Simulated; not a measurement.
**Gap series from Fe(110) / 4.75 Å vacuum / Fe(110)**

The current across several gaps between the same faces, first Fe(110) / 4.75 Å vacuum / Fe(110).

Main program and level: unnamed code; plane-wave DFT, PBEsol, PAW files, collinear spin; density and current solved under bias between two reservoirs (Landauer), atoms on ideal sites; PAW set soft_1.

## 1. Set-up

The cell holds 24 atoms: 24 Fe. Cell: a = 2.482 Å, b = 2.482 Å, c = 63.342 Å, α = 90.0°, β = 90.0°, γ = 109.5°. It derives from Fe. Regions: left lead, 12 atoms (12 Fe); right lead, 12 atoms (12 Fe). Vacuum lies along c.

## 2. Gap of 4.75 Å

The density is solved on a 8×8 mesh with one point along the slab's normal, since vacuum closes the cell; the transmission takes a finer 18×18 mesh, because tunnelling weighs small parts of the zone. The current is taken at 300 K, and the energy step of 0.036 eV resolves that Fermi function; the density is filled with the wider smearing of 0.1 eV, which the coarser mesh needs. The outer part of each lead acts as a reservoir.

1

input.yaml reads:

```yaml
crystal:
  lattice:
    - [1.43325, -2.0269215883, 0.0]
    - [1.43325, 2.0269215883, 0.0]
    - [0.0, 0.0, 63.342274942]
  atoms:
    - { symbol: Fe, position: [0.0, 0.0, 0.1105107135], spin: 3.0 }
    - { symbol: Fe, position: [0.5, 0.5, 0.1425102208], spin: 3.0 }
    - { symbol: Fe, position: [0.0, 0.0, 0.1745097281], spin: 3.0 }
    - { symbol: Fe, position: [0.5, 0.5, 0.2065092354], spin: 3.0 }
    - { symbol: Fe, position: [0.0, 0.0, 0.2385087427], spin: 3.0 }
    - { symbol: Fe, position: [0.5, 0.5, 0.2705082499], spin: 3.0 }
    - { symbol: Fe, position: [0.0, 0.0, 0.3025077572], spin: 3.0 }
    - { symbol: Fe, position: [0.5, 0.5, 0.3345072645], spin: 3.0 }
    - { symbol: Fe, position: [0.0, 0.0, 0.3665067718], spin: 3.0 }
    - { symbol: Fe, position: [0.5, 0.5, 0.3985062791], spin: 3.0 }
    - { symbol: Fe, position: [0.0, 0.0, 0.4305057863], spin: 3.0 }
    - { symbol: Fe, position: [0.5, 0.5, 0.4625052936], spin: 3.0 }
    - { symbol: Fe, position: [0.5, 0.5, 0.5374947064], spin: 3.0 }
    - { symbol: Fe, position: [0.0, 0.0, 0.5694942137], spin: 3.0 }
    - { symbol: Fe, position: [0.5, 0.5, 0.6014937209], spin: 3.0 }
    - { symbol: Fe, position: [0.0, 0.0, 0.6334932282], spin: 3.0 }
    - { symbol: Fe, position: [0.5, 0.5, 0.6654927355], spin: 3.0 }
    - { symbol: Fe, position: [0.0, 0.0, 0.6974922428], spin: 3.0 }
    - { symbol: Fe, position: [0.5, 0.5, 0.7294917501], spin: 3.0 }
    - { symbol: Fe, position: [0.0, 0.0, 0.7614912573], spin: 3.0 }
    - { symbol: Fe, position: [0.5, 0.5, 0.7934907646], spin: 3.0 }
    - { symbol: Fe, position: [0.0, 0.0, 0.8254902719], spin: 3.0 }
    - { symbol: Fe, position: [0.5, 0.5, 0.8574897792], spin: 3.0 }
    - { symbol: Fe, position: [0.0, 0.0, 0.8894892865], spin: 3.0 }
magnetization:
  spin_polarized: true
kpoints:
  mp_grid: { grid: [8, 8, 1] }
hamiltonian:
  xc: pbesol
  pseudopotentials: { kind: paw, paw: { folder: soft_1 }, xc_functional: pbe }
scf:
  occupations: { method: fermi_dirac, width: 0.1 }
  max_iter: 80
output:
  current_voltage:
    leads: [[5, 7], [17, 19]]
    bias: [0.6]
    kmesh: [18, 18]
    de: 0.036
    electrode_ends: [11, 12]
  write_potential: true
  write_density: true
  volumetric_format: npy
  elf: true
```

Command:

```
$ dft run input.yaml --threads 4 --pin off --max-ram 15360MiB --backend cpu --events-out ev --progress --plain --runs-dir out
```

Numbers of over 12 decimals in the logs are rounded to 6 here.

Log:

```text
Engine: dft, x86_64-unknown-linux-gnu
Pseudopotentials: kind: paw
Pseudopotential: Fe, paw, valence charge 16, recommended cutoff 420 eV (normal), soft_1/Fe.paw
Functional definition: PBEsol
  exchange = pbesol_x
  correlation = pbesol_c
Crystal: 24 atoms, lattice volume = 368.029 Å³
Basis set: ecut = 420 eV, 7161 PW (Γ)
Bands: 274, of which v1, the nominal top of the filled ones, is band 192 counted from 1 (191 counted from 0)
Symmetry: 8 space group operations
Space group: Cmmm (ITA 65), of the structure as read, at distance tolerance 7.2e-5 Å
Magnetic group: BNS 65.481 (UNI 579), of the structure as read, at distance tolerance 7.2e-5 Å
k-points: 21 of 64
Non-local potential: Fe, projectors of the file, l = 0: 3, l = 1: 2, l = 2: 3, l = 3: 1
PAW form: soft (Blöchl's): semilocal exchange-correlation on the pseudo side does not see the compensation charge
PAW frozen core: Fe, regenerated for the run's functional, and the local potential with it (the file was generated under x = pbe(κ = 0.804, μ = 0.219515), c = pbe(β = 0.066725))
PAW one-centre angular grid: Fe, 590 points (default); XC on 64 Gauss nodes
Initial density: superposition of atomic densities (neutral atoms: chi_scale 0, normalization atom)
Starting moments: Σ|m| = 72 μB on 24 of 24 sites
Initial wavefunctions: pseudopotential atomic-orbital guess
Functional: x = pbesol(κ = 0.804, μ = 0.123457), c = pbesol(β = 0.046)
SCF iter   1: F=—  HF=-106769.671287 eV  |F-HF|=—  |Δ(HF+E_count)|=         —  Δρ=9.01e-2 (↑9.01e-2 ↓4.62e-2)  dr2=7.99e1  dr2_m=8.40e0  M=55.711 μB ∫|m|=56.441 μB  β_m=0.30  ethr=3.10e-3  ⟨swp⟩=6.7  Hψ=45380  notcnv=0  defer=848
Mixer restart at iter 1: flushing history
preconditioner: auto → LDOS  [metal: Δε(μ)=0.002 eV  Ē_g=7.846 eV  σ=0.100 eV  W_gap=0.00  n_scr=98 (ndim 8)  ℏωp=26.8 eV  f_vac=0.203  D(μ)=30.00/eV (n_scr^D=386)]
spin=Collinear: LDOS preconditioning applied to the charge; magnetization (m = ρ↑ − ρ↓) channel mixes plain (no charge-response kernel on spin).
SCF iter   2: F=—  HF=-106754.289249 eV  |F-HF|=—  |Δ(HF+E_count)|=    1.54e1  Δρ=2.25e-2 (↑1.44e-2 ↓2.25e-2)  dr2=9.53e0  dr2_m=8.58e-1  M=59.555 μB ∫|m|=60.817 μB  β_m=0.31  ethr=3.10e-3  ⟨swp⟩=3.5  Hψ=23134  notcnv=0  defer=1497
SCF iter   3: F=—  HF=-106760.264772 eV  |F-HF|=—  |Δ(HF+E_count)|=    5.98e0  Δρ=1.56e-2 (↑1.19e-2 ↓1.56e-2)  dr2=7.26e-1  dr2_m=5.72e-1  M=58.040 μB ∫|m|=59.569 μB  β_m=0.41  ethr=2.48e-3  ⟨swp⟩=2.8  Hψ=15385  notcnv=0  defer=1502
SCF iter   4: F=—  HF=-106765.220698 eV  |F-HF|=—  |Δ(HF+E_count)|=    4.96e0  Δρ=8.82e-3 (↑6.45e-3 ↓8.82e-3)  dr2=5.75e-1  dr2_m=1.66e-1  M=57.122 μB ∫|m|=59.076 μB  β_m=0.70  ethr=1.89e-4  ⟨swp⟩=3.6  Hψ=25112  notcnv=0  defer=1512
SCF iter   5: F=—  HF=-106767.366482 eV  |F-HF|=—  |Δ(HF+E_count)|=    2.15e0  Δρ=5.12e-3 (↑5.12e-3 ↓3.10e-3)  dr2=2.04e-1  dr2_m=2.06e-2  M=56.682 μB ∫|m|=58.992 μB  β_m=0.58  ethr=1.50e-4  ⟨swp⟩=2.0  Hψ=17735  notcnv=0  defer=1531
SCF iter   6: F=—  HF=-106767.482842 eV  |F-HF|=—  |Δ(HF+E_count)|=   1.16e-1  Δρ=1.43e-3 (↑1.43e-3 ↓9.18e-4)  dr2=8.44e-2  dr2_m=8.99e-4  M=56.501 μB ∫|m|=58.910 μB  β_m=0.60  ethr=5.31e-5  ⟨swp⟩=2.0  Hψ=19964  notcnv=0  defer=1542
SCF iter   7: F=—  HF=-106767.488856 eV  |F-HF|=—  |Δ(HF+E_count)|=   6.01e-3  Δρ=7.91e-4 (↑7.91e-4 ↓4.60e-4)  dr2=2.85e-2  dr2_m=2.91e-4  M=56.439 μB ∫|m|=58.869 μB  β_m=0.58  ethr=2.20e-5  ⟨swp⟩=1.7  Hψ=12369  notcnv=0  defer=1542
SCF iter   8: F=—  HF=-106767.486566 eV  |F-HF|=—  |Δ(HF+E_count)|=   2.29e-3  Δρ=7.18e-4 (↑7.18e-4 ↓2.46e-4)  dr2=2.03e-3  dr2_m=4.25e-4  M=56.349 μB ∫|m|=58.794 μB  β_m=0.52  ethr=7.42e-6  ⟨swp⟩=2.0  Hψ=14477  notcnv=0  defer=1542
SCF iter   9: F=—  HF=-106767.487017 eV  |F-HF|=—  |Δ(HF+E_count)|=   4.51e-4  Δρ=1.92e-4 (↑1.92e-4 ↓1.26e-4)  dr2=2.48e-4  dr2_m=5.99e-5  M=56.362 μB ∫|m|=58.800 μB  β_m=0.63  ethr=5.29e-7  ⟨swp⟩=3.0  Hψ=18108  notcnv=0  defer=1542
SCF iter  10: F=—  HF=-106767.487361 eV  |F-HF|=—  |Δ(HF+E_count)|=   3.43e-4  Δρ=1.91e-4 (↑1.91e-4 ↓5.97e-5)  dr2=1.68e-4  dr2_m=2.66e-5  M=56.361 μB ∫|m|=58.795 μB  β_m=0.53  ethr=6.47e-8  ⟨swp⟩=2.6  Hψ=17949  notcnv=0  defer=1542
SCF iter  11: F=—  HF=-106767.487383 eV  |F-HF|=—  |Δ(HF+E_count)|=   2.20e-5  Δρ=9.95e-5 (↑9.95e-5 ↓3.95e-5)  dr2=5.48e-5  dr2_m=5.70e-6  M=56.372 μB ∫|m|=58.804 μB  β_m=0.44  ethr=4.37e-8  ⟨swp⟩=2.1  Hψ=18136  notcnv=0  defer=1542
SCF iter  12: F=—  HF=-106767.487367 eV  |F-HF|=—  |Δ(HF+E_count)|=   1.55e-5  Δρ=2.71e-5 (↑2.71e-5 ↓1.36e-5)  dr2=7.66e-6  dr2_m=5.08e-7  M=56.366 μB ∫|m|=58.798 μB  β_m=0.46  ethr=1.43e-8  ⟨swp⟩=2.5  Hψ=16649  notcnv=0  defer=1542
SCF iter  13: F=—  HF=-106767.487371 eV  |F-HF|=—  |Δ(HF+E_count)|=   3.85e-6  Δρ=7.46e-6 (↑7.46e-6 ↓4.87e-6)  dr2=1.56e-6  dr2_m=6.99e-8  M=56.368 μB ∫|m|=58.799 μB  β_m=0.62  ethr=1.99e-9  ⟨swp⟩=2.3  Hψ=16472  notcnv=0  defer=1542
SCF iter  14: F=—  HF=-106767.487371 eV  |F-HF|=—  |Δ(HF+E_count)|=   2.72e-7  Δρ=4.59e-6 (↑4.59e-6 ↓3.00e-6)  dr2=3.71e-7  dr2_m=2.71e-8  M=56.368 μB ∫|m|=58.799 μB  β_m=0.71  ethr=4.06e-10  ⟨swp⟩=2.0  Hψ=15070  notcnv=0  defer=1542
SCF iter  15: F=—  HF=-106767.487372 eV  |F-HF|=—  |Δ(HF+E_count)|=   8.31e-8  Δρ=3.93e-6 (↑3.93e-6 ↓1.76e-6)  dr2=1.28e-7  dr2_m=1.17e-8  M=56.368 μB ∫|m|=58.799 μB  β_m=0.59  ethr=9.66e-11  ⟨swp⟩=2.2  Hψ=16867  notcnv=0  defer=1542
SCF iter  16: F=—  HF=-106767.487372 eV  |F-HF|=—  |Δ(HF+E_count)|=   1.05e-8  Δρ=2.05e-6 (↑2.05e-6 ↓1.72e-6)  dr2=3.02e-7  dr2_m=1.75e-9  M=56.368 μB ∫|m|=58.799 μB  β_m=0.55  ethr=3.32e-11  ⟨swp⟩=2.3  Hψ=17519  notcnv=0  defer=1542
SCF iter  17: F=-106767.487371 eV  HF=-106767.487372 eV  |F-HF|=2.45e-8  |Δ(HF+E_count)|=  3.49e-10  Δρ=9.93e-7 (↑9.93e-7 ↓7.35e-7)  dr2=2.58e-8  dr2_m=3.64e-10  M=56.368 μB ∫|m|=58.799 μB  ethr=2.60e-11  ⟨swp⟩=11.9  Hψ=55605  notcnv=0
SCF 1 converged in 17 iterations: F = -106767.487371 eV  dr2 = 2.58e-8
  greatest PAW one-centre occupation: 1.001 electrons in one spin orbital (limit 2), on the Fe atom at site 12 (counted from 0), in its partial waves of l = 1
bias +0 V, iteration  1: dr2 1.95e-1 eV, mean Fermi level 12.3804 eV
bias +0 V, iteration  2: dr2 9.80e-2 eV, mean Fermi level 12.3831 eV
bias +0 V, iteration  3: dr2 2.76e-3 eV, mean Fermi level 12.3787 eV
bias +0 V, iteration  4: dr2 9.37e-4 eV, mean Fermi level 12.3833 eV
bias +0 V, iteration  5: dr2 2.44e-4 eV, mean Fermi level 12.3825 eV
bias +0 V, iteration  6: dr2 1.85e-4 eV, mean Fermi level 12.3836 eV
bias +0 V, iteration  7: dr2 1.59e-5 eV, mean Fermi level 12.3829 eV
bias +0 V, iteration  8: dr2 8.89e-6 eV, mean Fermi level 12.3835 eV
bias +0 V, iteration  9: dr2 5.57e-6 eV, mean Fermi level 12.3834 eV
bias +0 V, iteration 10: dr2 5.51e-6 eV, mean Fermi level 12.3834 eV
bias +0 V, iteration 11: dr2 3.17e-6 eV, mean Fermi level 12.3834 eV
bias +0 V, iteration 12: dr2 2.24e-7 eV, mean Fermi level 12.3834 eV
bias +0 V, iteration 13: dr2 1.08e-7 eV, mean Fermi level 12.3834 eV
bias +0 V, iteration 14: dr2 7.94e-8 eV, mean Fermi level 12.3834 eV
bias +0.6 V, iteration  1: dr2 1.29e3 eV, mean Fermi level 12.4460 eV
bias +0.6 V, iteration  2: dr2 4.57e2 eV, mean Fermi level 12.3908 eV
bias +0.6 V, iteration  3: dr2 8.02e0 eV, mean Fermi level 12.4161 eV
bias +0.6 V, iteration  4: dr2 9.99e-1 eV, mean Fermi level 12.3611 eV
bias +0.6 V, iteration  5: dr2 8.80e-1 eV, mean Fermi level 12.3901 eV
bias +0.6 V, iteration  6: dr2 6.35e-1 eV, mean Fermi level 12.3773 eV
bias +0.6 V, iteration  7: dr2 3.73e-1 eV, mean Fermi level 12.3874 eV
bias +0.6 V, iteration  8: dr2 4.53e-2 eV, mean Fermi level 12.3850 eV
bias +0.6 V, iteration  9: dr2 1.31e-2 eV, mean Fermi level 12.3855 eV
bias +0.6 V, iteration 10: dr2 3.77e-3 eV, mean Fermi level 12.3850 eV
bias +0.6 V, iteration 11: dr2 7.87e-3 eV, mean Fermi level 12.3858 eV
bias +0.6 V, iteration 12: dr2 1.42e-3 eV, mean Fermi level 12.3854 eV
bias +0.6 V, iteration 13: dr2 2.19e-4 eV, mean Fermi level 12.3847 eV
bias +0.6 V, iteration 14: dr2 8.75e-5 eV, mean Fermi level 12.3850 eV
bias +0.6 V, iteration 15: dr2 2.11e-5 eV, mean Fermi level 12.3852 eV
bias +0.6 V, iteration 16: dr2 2.98e-6 eV, mean Fermi level 12.3851 eV
bias +0.6 V, iteration 17: dr2 2.81e-6 eV, mean Fermi level 12.3851 eV
bias +0.6 V, iteration 18: dr2 4.16e-7 eV, mean Fermi level 12.3851 eV
bias +0.6 V, iteration 19: dr2 4.96e-7 eV, mean Fermi level 12.3851 eV
bias +0.6 V, iteration 20: dr2 1.41e-7 eV, mean Fermi level 12.3851 eV
bias +0.6 V, iteration 21: dr2 1.31e-8 eV, mean Fermi level 12.3851 eV
transmission: 606 of 6006 steps passed
transmission: 1202 of 6006 steps passed
[...]
transmission: 6006 of 6006 steps passed
WARN: The output density's exchange-correlation potential varies sharply where the density is thin. Do not read a vacuum level from v_tot or v_xc, or from such a field of the output density. On a cell that repeats whose density bears no net charge and no dipole along the vacuum's axis use v_es (v_loc + v_h of the components); under efield.dipole_correction with no amplitude use v_es + v_field, which holds any externa [...]
SCF converged after 17 iterations
Magnetization: 56.3680 μB (220.1840 up, 163.8160 down)
Absolute magnetization: 58.8010 μB (∫|ρ↑−ρ↓|, with the PAW one-centre terms)
Spin contamination: 0.9225 ħ² per cell (⟨S²⟩ above its minimum at these occupations)
Per-site moments (μB) at R_I (Å): [(2.641710, 1.024016), (2.407164, 1.024016), (2.310408, 1.024016), (2.291512, 1.024016), (2.293379, 1.024015), (2.300143, 1.024015), (2.299194, 1.024016), (2.293241, 1.024016), (2.291150, 1.024016), (2.309716, 1.024015), (2.408004, 1.024015), (2.660188, 1.024016), (2.660188, 1.024016), (2.408004, 1.024015), (2.309716, 1.024015), (2.291150, 1.024016), (2.293241, 1.024016), (2.299194, 1.024016), (2.300143, 1.024015), (2.293379, 1.024015), (2.291512, 1.024016), (2.310408, 1.024016), (2.407164, 1.024016), (2.641710, 1.024016)]
Free energy (F): -106767.487371 eV
Harris-Foulkes:  -106767.487372 eV  (|F-HF|=2.45e-8)
Internal energy: -106766.597707 eV  (E = F + TS)
E sigma→0 (E₀):  -106767.042539 eV
Entropy (-TS):   -0.889665 eV (-37.069 meV/atom)
Fermi energy:    12.376656 eV
--- Per-component energies (eV) ---
  E_band       = -7376.028949
  E_kinetic    = 7903.923366
  E_local      = -771331.155286  (includes V_loc(G=0)·N_el)
  E_nonlocal   = 6995.666812
  E_hartree    = 380109.522222
  E_xc         = -2622.682358
  E_vxc        = -3382.129903  (∫ρ·V_xc dr)
  E_paw        = -32419.118013  (= ΣΔE_a)
  E_vpaw       = -7781.456839  (= ΣTr[D̂ρ^β])
  E_aug_tail   = -0.024531  (compensation charges beyond the density's cutoff)
  E_ewald      = 304592.969233
  E_core_change = 4.300848  (= ΣΔE_core)
  E_smearing   = -0.889665  (= −TS)
  E_closure    = -0.000000  (closes the sum)
  Σ components = -106767.487371   (vs F -106767.487371, Δ=0.00e0)
--- Band table (eV; the first three rows and the last of 42) ---
  k-point 0 ↑: bands = [... 188 lower, 11.2521, 11.2526, 11.2585, 11.2588, 11.2680, 11.2719, 11.2755, 11.2755, ... 78 higher]
  k-point 1 ↑: bands = [... 188 lower, 11.1307, 11.1343, 11.1753, 11.1804, 11.1806, 11.1851, 11.1873, 11.1909, ... 78 higher]
  k-point 2 ↑: bands = [... 188 lower, 11.1763, 11.1817, 11.2152, 11.2152, 11.2181, 11.2382, 11.2525, 11.2564, ... 78 higher]
  k-point 20 ↓: bands = [... 188 lower, 14.5501, 14.5572, 14.6718, 14.6721, 14.6978, 14.7003, 14.7090, 14.7190, ... 78 higher]
--- Current–voltage curve ---
  leads      : [5, 7] from 7.00 to 29.30 and [17, 19] from 34.05 to 56.34 Å, reservoirs outside 21.19 and 42.15
  electrodes : end at 29.30 and 34.05 Å
  density    : 288 bands, filled at a thermal energy of 1.000e-1 eV; current at 300 K
  bias (V)   current (A)   every other point   every other energy   edges, levels   drop (V)   electrons moved   misfit (meV)   iterations
        +0      0.0000e0            0.0000e0             0.0000e0        0.0000e0     +0.000            0.00e0           43.9   14
      +0.6     3.0274e-6           3.0911e-6            3.0337e-6       3.4412e-8     +0.568           5.21e-3           54.3   21
  At 0 V the conductance is 6.8184e-6 S, 1.1735e14 S/m².
```

Elapsed: 14 min, on 4 threads of Intel Xeon 6975P-C (Granite Rapids), shared host; peak memory 6.9 GiB; 51 min of CPU time.

This step gave:

```
free energy                               : -106767.4874 eV
energy at zero smearing                   : -106767.0425 eV
Fermi energy                              : 12.38 eV
magnetization                             : 56.37 μB
absolute magnetization                    : 58.80 μB
conductance at 0 V                        : 1.17e14 S/m²
conductance at 0 V per cell               : 0.08800 G₀
current at 0.6 V                          : 3.03e-6 A
voltage drop at 0.6 V                     : 0.5675 V
cell area                                 : 5.810 Å²
I/V at the lowest positive bias, per cell : 0.06512 G₀
```

Cell area 5.810 Å². Table of current through one cell by bias:

```
bias (V)  I (μA)  current ampere up (μA)  current_ampere down (μA)
   0.000       0                       0                         0
   0.600    3.03                    2.37                     0.662
```

Curves for up to five of the biases; the window between the two Fermi levels is ±V/2. Table of transmission per spin, zone mean, spin up by energy, zero at the mean Fermi level; read off at these points:

```
energy (eV)     0 V   0.6 V
     -0.576       -  0.0684
     -0.504       -  0.0703
     -0.468       -  0.0766
     -0.396       -  0.0858
     -0.360       -  0.0842
     -0.288  0.0943  0.0872
     -0.252  0.0980  0.0893
     -0.180  0.0956  0.0956
     -0.144  0.0971  0.0954
     -0.072   0.102   0.101
     -0.036   0.105   0.102
      0.000   0.105   0.102
      0.036   0.106   0.104
      0.072   0.110   0.104
      0.144   0.111   0.108
      0.180   0.114   0.109
      0.252   0.116   0.113
      0.288   0.117   0.114
      0.360       -   0.118
      0.396       -   0.120
      0.468       -   0.125
      0.504       -   0.125
      0.576       -   0.130
```

Curves for up to five of the biases; the window between the two Fermi levels is ±V/2. Table of transmission per spin, zone mean, spin down by energy, zero at the mean Fermi level; read off at these points:

```
energy (eV)     0 V    0.6 V
     -0.576       -   0.0530
     -0.504       -   0.0295
     -0.468       -   0.0372
     -0.396       -   0.0256
     -0.360       -   0.0248
     -0.288   0.109   0.0414
     -0.252   0.109   0.0447
     -0.180  0.0492   0.0381
     -0.144  0.0509   0.0325
     -0.108  0.0592   0.0301
     -0.072  0.0465   0.0356
     -0.036  0.0578   0.0421
      0.000  0.0667   0.0353
      0.036  0.0890   0.0340
      0.072  0.0915   0.0241
      0.144  0.0461   0.0118
      0.180  0.0441  0.00910
      0.252  0.0596   0.0109
      0.288  0.0827   0.0226
      0.360       -   0.0275
      0.396       -   0.0256
      0.468       -   0.0309
      0.504       -   0.0424
      0.576       -   0.0848
```

Open channels of the leads at 0 V, zone mean against energy, zero at the Fermi level:

```
energy (eV)  channels left up  channels_left down  channels right up  channels_right down
     -0.288              1.38               0.929               1.38                0.929
     -0.252              1.45               0.796               1.45                0.796
     -0.216              1.45               0.698               1.45                0.698
     -0.180              1.43               0.698               1.43                0.698
     -0.144              1.40               0.660               1.40                0.660
     -0.108              1.44               0.586               1.44                0.586
     -0.072              1.36               0.586               1.36                0.586
     -0.036              1.25               0.549               1.25                0.549
      0.000              1.24               0.574               1.24                0.574
      0.036              1.19               0.549               1.19                0.549
      0.072              1.14               0.519               1.14                0.519
      0.108              1.06               0.475               1.06                0.475
      0.144             0.948               0.481              0.948                0.481
      0.180             0.840               0.506              0.840                0.506
      0.216             0.707               0.556              0.707                0.556
      0.252             0.719               0.599              0.719                0.599
      0.288             0.682               0.580              0.682                0.580
```

(Continued in part 2 of 2.)

[Logs are printed without paths, hosts, clocks, repeated set-up lines and the standing remarks that a program may print on its own settings, such as how far it seeks lower states.]

[Hosts, paths, dates, database ids (printed as entryN), source tags and the programs' standing remarks are cut or masked in the printed files.]
